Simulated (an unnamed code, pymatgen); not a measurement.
## Powder indexing, worked

The list is the powder pattern of one crystalline phase, taken with neutrons of λ = 2.41 Å. Its formula is LaBeSi. Its calculated density is 5.14 g/cm³.

The pattern is calculated, not measured: kinematic powder neutron diffraction, constant wavelength, bound coherent scattering lengths of natural elements, Lorentz factor 1/(sin² θ cos θ), nuclear scattering alone (pymatgen; isotropic B of 1.2 Å² (La), 1.34 Å² (Si) and 2.42 Å² (Be)). Listed are lines of intensity 0.5 or more between 10° and 80°.

| 2θ (°) | d (Å) | I |
| --- | --- | --- |
| 20.606 | 6.7372 | 32.0 |
| 40.187 | 3.5075 | 13.7 |
| 49.016 | 2.9049 | 8.5 |
| 53.710 | 2.6675 | 54.1 |
| 55.110 | 2.6048 | 51.9 |
| 64.901 | 2.2457 | 14.7 |
| 66.426 | 2.1999 | 100.0 |
| 71.838 | 2.0541 | 72.5 |
| 75.657 | 1.9648 | 9.6 |

**Task.** Index the lines, give the cell and say what the absences tell of the space group.

A cell with tetragonal axes accounts for every line: 1/d² = (h² + k²)/a² + l²/c². Least squares over the listed lines gives 1/a² = 0.059253 and 1/c² = 0.022031 Å⁻².

```
2θ (°)  1/d² obs  hkl  1/d² calc
20.606   0.02203  001    0.02203
40.187   0.08129  101    0.08128
49.016   0.11851  110    0.11851
53.710   0.14054  111    0.14054
55.110   0.14738  102    0.14738
64.901   0.19828  003    0.19828
66.426   0.20663  112    0.20663
71.838   0.23701  200    0.23701
75.657   0.25904  201    0.25904
```

Cell: a = 4.1081 Å, c = 6.7372 Å; volume 113.7 Å³.

In the true structure no condition holds for general hkl: the lattice is primitive. Further conditions: hk0: h+k=2n (conditions on zones mark glide planes, those on rows screw axes). Absences alone leave P4/n and P4/nmm; intensities must choose among them.

Z = ρV/(1.6605 M) = 5.14 × 113.7/(1.6605 × 176.00) = 2.00, so Z = 2.

The structure behind the pattern is LaBeSi in P4/nmm (no. 129, origin choice 1):

| site | atom | x | y | z |
| --- | --- | --- | --- | --- |
| 2c | La | 1/2 | 0 | 0.6787 |
| 2c | Si | 1/2 | 0 | 0.1856 |
| 2a | Be | 1/2 | 1/2 | 0 |

The structure is made up (other elements in a known structure type) and was relaxed with DFT (PBEsol) in that symmetry; it need not be stable.

Measured cost of the runs behind these results (LaBeSi), all on 4 threads of Arm Neoverse V1, shared host:

| program | run | level | atoms | k-mesh | cutoff | wall time |
| --- | --- | --- | --- | --- | --- | --- |
| pymatgen | neutron powder pattern | – | – | – | – | 1.8 s |
| unnamed code | cell relaxation | PBEsol | 6 | 7×7×4 | 420 eV | 15 s |

[Logs are printed without paths, hosts, clocks, repeated set-up lines and the standing remarks that a program may print on its own settings, such as how far it seeks lower states.]

[A formula made up here can match a known compound.]
